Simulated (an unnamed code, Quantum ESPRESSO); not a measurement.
# honeycomb GeS, 1 layer: response to a perpendicular field, part 3 of 6

Wanted: polarisability and gap of honeycomb GeS, 1 layer against a perpendicular field.

Quantum ESPRESSO 7.5; plane-wave DFT, PBE, GBRV ultrasoft pseudopotentials; geometry and cross-check by the unnamed code with PAW datasets.

So far. Step 3 (Ground state: no field): The run needed 10 iterations to bring the estimated error under 1e-09 Ry; the largest force on any atom, held or free, is 0.01 eV/Å. Step 4 (Potential by pp.x): The vacuum is flat to 0.1 meV/Å, so its level is well defined. Inside the slab the curve depends on the local part of the pseudopotentials; only the vacuum level has a meaning of its own.

### 5. Band structure: no field

A bands run reads the converged density and follows the path given under K_POINTS.

The input, f0.bands.in:

```
&control
  prefix = 'f0.bands'
  outdir = './out'
  pseudo_dir = './pseudo'
  calculation = 'bands'
  tefield = .true.
  dipfield = .true.
/
&system
  ibrav = 0
  nat = 2
  ntyp = 2
  ecutwfc = 40
  ecutrho = 200
  occupations = 'smearing'
  smearing = 'fd'
  degauss = 0.004
  edir = 3
  emaxpos = 0.97
  eopreg = 0.04
  eamp = 0.0
  nbnd = 16
/
&electrons
  conv_thr = 1e-07
  mixing_beta = 0.4
  electron_maxstep = 120
  mixing_mode = 'local-TF'
/
ATOMIC_SPECIES
  S   32.0600  s_pbe_v1.4.uspp.F.UPF
  Ge  72.6300  ge_pbe_v1.4.uspp.F.UPF
CELL_PARAMETERS angstrom
  3.49056635012649 0.00000000000000 -0.00000000000000
  -1.74528317506324 3.02291913280466 -0.00000000000000
  -0.00000000000000 -0.00000000000000 18.36000000000000
ATOMIC_POSITIONS crystal
  S   0.666666666667 0.333333333333 0.463102256813
  Ge  0.333333333333 0.666666666667 0.536897743187
K_POINTS crystal_b
4
  0.0000000000 0.0000000000 0.0000000000 14
  0.5000000000 0.0000000000 0.0000000000 14
  0.3333333333 0.3333333333 0.0000000000 14
  0.0000000000 0.0000000000 0.0000000000 1
```

Command:

```
> cp -r out/f0.save out/f0.bands.save
> cp out/f0.xml out/f0.bands.xml
> OMP_NUM_THREADS=1 mpirun -n 4 pw.x -nk 4 -in f0.bands.in > f0.bands.out
```

The program printed:

```text
[banner, memory and clock lines left out]
Program PWSCF v.7.5 starts

          URL

     Presently no symmetry can be used with electric field

     Atomic positions and unit cell read from directory:
     ./out/f0.bands.save/

     G-vector sticks info

     bravais-lattice index     =            0
     lattice parameter (alat)  =       6.5962  a.u.
     unit-cell volume          =    1307.3495 (a.u.)^3
     number of atoms/cell      =            2
     number of atomic types    =            2
     number of electrons       =        20.00
     number of Kohn-Sham states=           16
     kinetic-energy cutoff     =      40.0000  Ry
     charge density cutoff     =     200.0000  Ry
     Exchange-correlation=  SLA  PW   PBX  PBC
                           (   1   4   3   4   0   0   0)

     celldm(1)=   6.596214  celldm(2)=   0.000000  celldm(3)=   0.000000
     celldm(4)=   0.000000  celldm(5)=   0.000000  celldm(6)=   0.000000

     crystal axes: (cart. coord. in units of alat)
               a(1) = (   1.000000   0.000000  -0.000000 )
               a(2) = (  -0.500000   0.866025  -0.000000 )
               a(3) = (  -0.000000  -0.000000   5.259891 )

     reciprocal axes: (cart. coord. in units 2 pi/alat)
               b(1) = (  1.000000  0.577350  0.000000 )
               b(2) = (  0.000000  1.154701  0.000000 )
               b(3) = (  0.000000  0.000000  0.190118 )

     PseudoPot. # 1 for S  read from file:
     ./pseudo/s_pbe_v1.4.uspp.F.UPF
     Pseudo is Ultrasoft + core correction, Zval =  6.0
     Generated by new atomic code, or converted to UPF format
     Using radial grid of  907 points,  6 beta functions with:
                l(1) =   0
                l(2) =   0
                l(3) =   1
                l(4) =   1
                l(5) =   2
                l(6) =   2
     Q(r) pseudized with  8 coefficients,  rinner =    1.300   1.300   1.300
                                                       1.300   1.300

     PseudoPot. # 2 for Ge read from file:
     ./pseudo/ge_pbe_v1.4.uspp.F.UPF
     Pseudo is Ultrasoft + core correction, Zval = 14.0
     Generated by new atomic code, or converted to UPF format
     Using radial grid of  873 points,  6 beta functions with:
                l(1) =   0
                l(2) =   0
                l(3) =   1
                l(4) =   1
                l(5) =   2
                l(6) =   2
     Q(r) pseudized with  8 coefficients,  rinner =    1.400   1.400   1.400
                                                       1.400   1.400

     atomic species   valence    mass     pseudopotential
     S                 6.00    32.06000     S ( 1.00)
     Ge               14.00    72.63000     Ge( 1.00)

     No symmetry found

   Cartesian axes

     site n.     atom                  positions (alat units)
         1        S      tau(   1) = (   0.5000000   0.2886751   2.4358676  )
         2        Ge     tau(   2) = (  -0.0000000   0.5773503   2.8240238  )

     number of k points=    43  Fermi-Dirac smearing, width (Ry)=  0.0040
                       cart. coord. in units 2pi/alat
        k(    1) = (   0.0000000   0.0000000   0.0000000), wk =   0.0465116
        k(    2) = (   0.0357143   0.0206197   0.0000000), wk =   0.0465116
        k(    3) = (   0.0714286   0.0412393   0.0000000), wk =   0.0465116
        k(    4) = (   0.1071429   0.0618590   0.0000000), wk =   0.0465116
        k(    5) = (   0.1428571   0.0824786   0.0000000), wk =   0.0465116
        k(    6) = (   0.1785714   0.1030983   0.0000000), wk =   0.0465116
        k(    7) = (   0.2142857   0.1237179   0.0000000), wk =   0.0465116
        k(    8) = (   0.2500000   0.1443376   0.0000000), wk =   0.0465116
        k(    9) = (   0.2857143   0.1649572   0.0000000), wk =   0.0465116
        k(   10) = (   0.3214286   0.1855769   0.0000000), wk =   0.0465116
        k(   11) = (   0.3571429   0.2061965   0.0000000), wk =   0.0465116
        k(   12) = (   0.3928571   0.2268162   0.0000000), wk =   0.0465116
        k(   13) = (   0.4285714   0.2474358   0.0000000), wk =   0.0465116
        k(   14) = (   0.4642857   0.2680555   0.0000000), wk =   0.0465116
        k(   15) = (   0.5000000   0.2886751   0.0000000), wk =   0.0465116
        k(   16) = (   0.4880952   0.3092948   0.0000000), wk =   0.0465116
        k(   17) = (   0.4761905   0.3299144   0.0000000), wk =   0.0465116
        k(   18) = (   0.4642857   0.3505341   0.0000000), wk =   0.0465116
        k(   19) = (   0.4523810   0.3711537   0.0000000), wk =   0.0465116
        k(   20) = (   0.4404762   0.3917734   0.0000000), wk =   0.0465116
        k(   21) = (   0.4285714   0.4123930   0.0000000), wk =   0.0465116
        k(   22) = (   0.4166667   0.4330127   0.0000000), wk =   0.0465116
        k(   23) = (   0.4047619   0.4536324   0.0000000), wk =   0.0465116
        k(   24) = (   0.3928571   0.4742520   0.0000000), wk =   0.0465116
        k(   25) = (   0.3809524   0.4948717   0.0000000), wk =   0.0465116
        k(   26) = (   0.3690476   0.5154913   0.0000000), wk =   0.0465116
        k(   27) = (   0.3571429   0.5361110   0.0000000), wk =   0.0465116
        k(   28) = (   0.3452381   0.5567306   0.0000000), wk =   0.0465116
        k(   29) = (   0.3333333   0.5773503   0.0000000), wk =   0.0465116
        k(   30) = (   0.3095238   0.5361110   0.0000000), wk =   0.0465116
        k(   31) = (   0.2857143   0.4948717   0.0000000), wk =   0.0465116
        k(   32) = (   0.2619048   0.4536324   0.0000000), wk =   0.0465116
        k(   33) = (   0.2380952   0.4123930   0.0000000), wk =   0.0465116
        k(   34) = (   0.2142857   0.3711537   0.0000000), wk =   0.0465116
        k(   35) = (   0.1904762   0.3299144   0.0000000), wk =   0.0465116
        k(   36) = (   0.1666667   0.2886751   0.0000000), wk =   0.0465116
        k(   37) = (   0.1428571   0.2474358   0.0000000), wk =   0.0465116
        k(   38) = (   0.1190476   0.2061965   0.0000000), wk =   0.0465116
        k(   39) = (   0.0952381   0.1649572   0.0000000), wk =   0.0465116
        k(   40) = (   0.0714286   0.1237179   0.0000000), wk =   0.0465116
        k(   41) = (   0.0476190   0.0824786   0.0000000), wk =   0.0465116
        k(   42) = (   0.0238095   0.0412393   0.0000000), wk =   0.0465116
        k(   43) = (   0.0000000   0.0000000   0.0000000), wk =   0.0465116

     Dense  grid:    62455 G-vectors     FFT dimensions: (  30,  30, 160)

     Smooth grid:    44677 G-vectors     FFT dimensions: (  27,  27, 144)

     The potential is recalculated from file :
     ./out/f0.bands.save/charge-density

     negative rho (up, down):  4.463E-05 0.000E+00

     Adding external electric field

[...]
-26.9704 -26.9618 -26.9117 -26.9081 -26.8927 -16.5788  -9.5298  -5.6572
    -4.3391  -3.5222  -0.1212   1.5361   2.1288   2.6194   3.0761   3.6778

          k = 0.2143 0.1237 0.0000 (  5601 PWs)   bands (ev):

   -26.9713 -26.9593 -26.9133 -26.9084 -26.8911 -16.4255  -9.5419  -6.0610
    -4.4941  -3.4888  -0.3618   1.6384   2.2039   2.8151   3.2660   3.8968

          k = 0.2500 0.1443 0.0000 (  5582 PWs)   bands (ev):

   -26.9722 -26.9568 -26.9149 -26.9087 -26.8895 -16.2517  -9.6033  -6.3821
    -4.6468  -3.4837  -0.5989   1.6430   2.2484   3.0121   3.5032   4.1274

          k = 0.2857 0.1650 0.0000 (  5576 PWs)   bands (ev):

   -26.9733 -26.9543 -26.9166 -26.9090 -26.8879 -16.0625  -9.7302  -6.5941
    -4.7902  -3.5238  -0.7890   1.5360   2.2638   3.2450   3.7858   4.3312

          k = 0.3214 0.1856 0.0000 (  5574 PWs)   bands (ev):

   -26.9743 -26.9519 -26.9181 -26.9093 -26.8863 -15.8648  -9.9215  -6.6901
    -4.9191  -3.6200  -0.9103   1.3601   2.2569   3.5197   4.0797   4.4885

          k = 0.3571 0.2062 0.0000 (  5564 PWs)   bands (ev):

   -26.9752 -26.9497 -26.9194 -26.9095 -26.8849 -15.6683 -10.1545  -6.6871
    -5.0294  -3.7684  -0.9608   1.1652   2.2368   3.7852   4.2978   4.7023

          k = 0.3929 0.2268 0.0000 (  5568 PWs)   bands (ev):

   -26.9760 -26.9479 -26.9205 -26.9097 -26.8838 -15.4863 -10.3931  -6.6174
    -5.1180  -3.9477  -0.9570   0.9857   2.2120   3.8950   4.5325   5.0660

          k = 0.4286 0.2474 0.0000 (  5576 PWs)   bands (ev):

   -26.9766 -26.9466 -26.9213 -26.9099 -26.8829 -15.3354 -10.5990  -6.5198
    -5.1827  -4.1240  -0.9249   0.8430   2.1894   3.8480   4.9173   5.5016

          k = 0.4643 0.2681 0.0000 (  5564 PWs)   bands (ev):

   -26.9769 -26.9457 -26.9218 -26.9100 -26.8823 -15.2343 -10.7388  -6.4355
    -5.2221  -4.2562  -0.8917   0.7511   2.1740   3.7822   5.3803   5.9528

          k = 0.5000 0.2887 0.0000 (  5562 PWs)   bands (ev):

   -26.9771 -26.9455 -26.9220 -26.9100 -26.8821 -15.1985 -10.7884  -6.4018
    -5.2354  -4.3059  -0.8780   0.7194   2.1685   3.7556   5.8264   5.9383

          k = 0.4881 0.3093 0.0000 (  5562 PWs)   bands (ev):

   -26.9770 -26.9455 -26.9220 -26.9101 -26.8821 -15.1955 -10.7864  -6.4042
    -5.2644  -4.2992  -0.8526   0.7323   2.1431   3.7662   5.8341   5.9496

          k = 0.4762 0.3299 0.0000 (  5570 PWs)   bands (ev):

   -26.9766 -26.9458 -26.9219 -26.9102 -26.8821 -15.1867 -10.7805  -6.4127
    -5.3440  -4.2816  -0.7826   0.7725   2.0714   3.7978   5.8561   5.9821

          k = 0.4643 0.3505 0.0000 (  5566 PWs)   bands (ev):

   -26.9761 -26.9462 -26.9217 -26.9104 -26.8821 -15.1723 -10.7711  -6.4320
    -5.4556  -4.2581  -0.6850   0.8447   1.9652   3.8500   5.8908   6.0314

          k = 0.4524 0.3712 0.0000 (  5562 PWs)   bands (ev):

   -26.9754 -26.9468 -26.9214 -26.9108 -26.8821 -15.1527 -10.7588  -6.4704
    -5.5748  -4.2327  -0.5831   0.9546   1.8400   3.9234   5.9367   6.0925

          k = 0.4405 0.3918 0.0000 (  5566 PWs)   bands (ev):

   -26.9745 -26.9475 -26.9211 -26.9112 -26.8820 -15.1285 -10.7443  -6.5384
    -5.6773  -4.2078  -0.5005   1.1057   1.7121   4.0196   5.9925   6.1618

          k = 0.4286 0.4124 0.0000 (  5568 PWs)   bands (ev):

   -26.9735 -26.9483 -26.9208 -26.9116 -26.8820 -15.1003 -10.7288  -6.6416
    -5.7457  -4.1848  -0.4532   1.2945   1.5961   4.1416   6.0549   6.2370

          k = 0.4167 0.4330 0.0000 (  5578 PWs)   bands (ev):

   -26.9724 -26.9492 -26.9203 -26.9122 -26.8820 -15.0693 -10.7135  -6.7738
    -5.7770  -4.1648  -0.4465   1.5028   1.5083   4.2934   6.1133   6.3162

          k = 0.4048 0.4536 0.0000 (  5576 PWs)   bands (ev):

   -26.9713 -26.9501 -26.9199 -26.9127 -26.8819 -15.0364 -10.6997  -6.9198
    -5.7788  -4.1489  -0.4758   1.4382   1.7280   4.4788   6.1281   6.3972

          k = 0.3929 0.4743 0.0000 (  5572 PWs)   bands (ev):

   -26.9701 -26.9511 -26.9194 -26.9134 -26.8818 -15.0032 -10.6886  -7.0643
    -5.7613  -4.1381  -0.5305   1.4017   1.9342   4.7005   6.0383   6.4360

          k = 0.3810 0.4949 0.0000 (  5590 PWs)   bands (ev):

   -26.9690 -26.9519 -26.9189 -26.9140 -26.8818 -14.9714 -10.6812  -7.1949
    -5.7329  -4.1333  -0.5973   1.3892   2.1099   4.9561   5.8950   6.4630

          k = 0.3690 0.5155 0.0000 (  5594 PWs)   bands (ev):

   -26.9681 -26.9527 -26.9184 -26.9146 -26.8817 -14.9428 -10.6779  -7.3032
    -5.7004  -4.1344  -0.6633   1.3937   2.2436   5.2347   5.7604   6.4686

          k = 0.3571 0.5361 0.0000 (  5576 PWs)   bands (ev):

   -26.9673 -26.9533 -26.9179 -26.9152 -26.8817 -14.9196 -10.6782  -7.3833
    -5.6698  -4.1398  -0.7181   1.4075   2.3313   5.5077   5.6584   6.4562

          k = 0.3452 0.5567 0.0000 (  5562 PWs)   bands (ev):

   -26.9669 -26.9537 -26.9174 -26.9157 -26.8817 -14.9040 -10.6805  -7.4321
    -5.6472  -4.1466  -0.7540   1.4222   2.3764   5.5967   5.7153   6.4698

          k = 0.3333 0.5774 0.0000 (  5562 PWs)   bands (ev):

   -26.9667 -26.9538 -26.9172 -26.9160 -26.8816 -14.8983 -10.6820  -7.4483
    -5.6385  -4.1501  -0.7664   1.4291   2.3884   5.5774   5.7853   6.5149

          k = 0.3095 0.5361 0.0000 (  5579 PWs)   bands (ev):

   -26.9672 -26.9535 -26.9178 -26.9153 -26.8817 -14.9247 -10.6684  -7.3864
    -5.6812  -4.1262  -0.7167   1.3871   2.3688   5.6169   5.6570   6.1767

          k = 0.2857 0.4949 0.0000 (  5567 PWs)   bands (ev):

   -26.9683 -26.9528 -26.9185 -26.9142 -26.8820 -15.0099 -10.6094  -7.2136
    -5.8110  -4.0419  -0.5803   1.2540   2.3579   5.3371   5.7006   5.7575

          k = 0.2619 0.4536 0.0000 (  5587 PWs)   bands (ev):

   -26.9695 -26.9523 -26.9188 -26.9132 -26.8825 -15.1542 -10.4886  -6.9528
    -5.9991  -3.9075  -0.3929   1.0832   2.3595   4.9101   5.4107   5.6174

          k = 0.2381 0.4124 0.0000 (  5579 PWs)   bands (ev):

   -26.9705 -26.9523 -26.9188 -26.9122 -26.8834 -15.3467 -10.3094  -6.6262
    -6.1973  -3.7540  -0.2134   0.9718   2.3403   4.4553   5.0704   5.2645

          k = 0.2143 0.3712 0.0000 (  5585 PWs)   bands (ev):

   -26.9712 -26.9529 -26.9183 -26.9113 -26.8846 -15.5703 -10.0932  -6.3582
    -6.2536  -3.6129  -0.1097   1.0080   2.2795   4.0392   4.6867   4.8419

          k = 0.1905 0.3299 0.0000 (  5573 PWs)   bands (ev):

   -26.9714 -26.9542 -26.9173 -26.9105 -26.8861 -15.8073  -9.8746  -6.4364
    -5.8549  -3.5085  -0.0814   1.1892   2.1735   3.6741   4.2797   4.5225

          k = 0.1667 0.2887 0.0000 (  5577 PWs)   bands (ev):

   -26.9714 -26.9559 -26.9160 -26.9097 -26.8878 -16.0423  -9.6929  -6.3925
    -5.4489  -3.4538  -0.0596   1.4147   2.0396   3.3550   3.8881   4.2912

          k = 0.1429 0.2474 0.0000 (  5583 PWs)   bands (ev):

   -26.9710 -26.9581 -26.9144 -26.9091 -26.8897 -16.2634  -9.5767  -6.2020
    -5.0567  -3.4483  -0.0004   1.5419   1.9527   3.0745   3.5424   4.0691

          k = 0.1190 0.2062 0.0000 (  5605 PWs)   bands (ev):

   -26.9705 -26.9605 -26.9127 -26.9085 -26.8915 -16.4617  -9.5295  -5.8704
    -4.6993  -3.4803   0.0951   1.4688   1.9817   2.8232   3.2533   3.8312

          k = 0.0952 0.1650 0.0000 (  5621 PWs)   bands (ev):

   -26.9698 -26.9629 -26.9111 -26.9081 -26.8932 -16.6309  -9.5324  -5.4310
    -4.3953  -3.5335   0.1758   1.3535   1.9910   2.5822   3.0217   3.6050

          k = 0.0714 0.1237 0.0000 (  5645 PWs)   bands (ev):

   -26.9692 -26.9650 -26.9095 -26.9077 -26.8946 -16.7665  -9.5604  -4.9337
    -4.1571  -3.5925   0.1356   1.3487   1.9344   2.3489   2.8366   3.4219

          k = 0.0476 0.0825 0.0000 (  5647 PWs)   bands (ev):

   -26.9687 -26.9667 -26.9083 -26.9075 -26.8958 -16.8653  -9.5933  -4.4421
    -3.9897  -3.6469  -0.0680   1.4860   1.8441   2.1621   2.6939   3.2920

          k = 0.0238 0.0412 0.0000 (  5641 PWs)   bands (ev):

   -26.9683 -26.9678 -26.9076 -26.9073 -26.8965 -16.9253  -9.6177  -4.0442
    -3.8914  -3.6961  -0.3134   1.6555   1.7631   2.0539   2.6004   3.2128

          k = 0.0000 0.0000 0.0000 (  5649 PWs)   bands (ev):

   -26.9682 -26.9682 -26.9073 -26.9073 -26.8967 -16.9454  -9.6266  -3.8592
    -3.8592  -3.7417  -0.4251   1.7311   1.7311   2.0197   2.5666   3.1854

     XML data file, pseudopotentials, collected wavefunctions

[key lines of the parts left out:]
Dipole field          0.0008 Ry au,
```

Numbers from this step:

- valence top, on the run's zero: -3.448 eV
- conduction bottom, on the run's zero: -0.9608 eV
- gap by band count: 2.487 eV

Band numbers count within the set of bands kept for display. Electronic bands along the path, in eV, zero at the highest filled level of the SCF mesh; v1 is the highest filled band, c1 the lowest empty one:

| point | v4 | v3 | v2 | v1 | c1 | c2 | c3 | c4 |
| --- | --- | --- | --- | --- | --- | --- | --- | --- |
| Γ | -6.17 | -0.41 | -0.41 | -0.29 | 3.03 | 5.18 | 5.18 | 5.47 |
| halfway | -6.15 | -2.93 | -1.19 | -0.03 | 2.85 | 5.10 | 5.70 | 6.47 |
| M | -7.33 | -2.95 | -1.78 | -0.85 | 2.58 | 4.17 | 5.62 | 7.21 |
| halfway | -7.26 | -3.32 | -2.32 | -0.71 | 3.01 | 4.96 | 4.96 | 7.75 |
| K | -7.23 | -3.99 | -2.18 | -0.70 | 2.69 | 4.88 | 5.84 | 9.03 |
| halfway | -6.24 | -2.94 | -2.00 | 0.00 | 3.39 | 4.87 | 5.49 | 6.81 |
| Γ | -6.17 | -0.41 | -0.41 | -0.29 | 3.03 | 5.18 | 5.18 | 5.47 |

The electronic bands as a text plot (rows in eV, shown from -7.3 to 6.6 only):

```
    6.3 |+ +++++++++                                  ++++++++  +
    5.8 |+++++++++++++++++++++++      ++++++++++++++++   ++++++++
    5.2 |+++++  +++++           ++++++                +++++++++++
    4.6 |    +++     +++++      +++ ++++++++++++++++++   ++++
    4.0 |                 ++++++
    3.4 |  ++++++                              +++++++++++++++
    2.9 |++      ++++        ++++++++++++++++++               +++
    2.3 |            ++++++++
    1.7 |
    1.1 |
    0.5 |
   -0.1 |***************                       ******************
   -0.6 |********       ***********************            ******
   -1.2 |    *   ******                                 ******
   -1.8 |     **       *********                    **** **
   -2.4 |       ***             ***************    *    *
   -3.0 |          ****************            *********
   -3.6 |                          ***      ***
   -4.1 |                             ******
   -4.7 |
   -5.3 |
   -5.9 | **********                                  **********
   -6.5 |*          ****                         *****          *
   -7.0 |               *************************
         Γ                   M           K                      Γ
```

Along this path the valence top lies between K and Γ and the conduction bottom between Γ and M.

(Part 3 of 6 ends here.)

[Logs are printed without paths, hosts, clocks, repeated set-up lines and the standing remarks that a program may print on its own settings, such as how far it seeks lower states.]

[Hosts, paths, dates, database ids (printed as entryN), source tags and the programs' standing remarks are cut or masked in the printed files.]

[Maps of the electrostatic potential energy from the unnamed code leave out the sawtooth potential of an applied field or a dipole correction, so their vacuum need not be flat; planar profiles and work functions include it.]
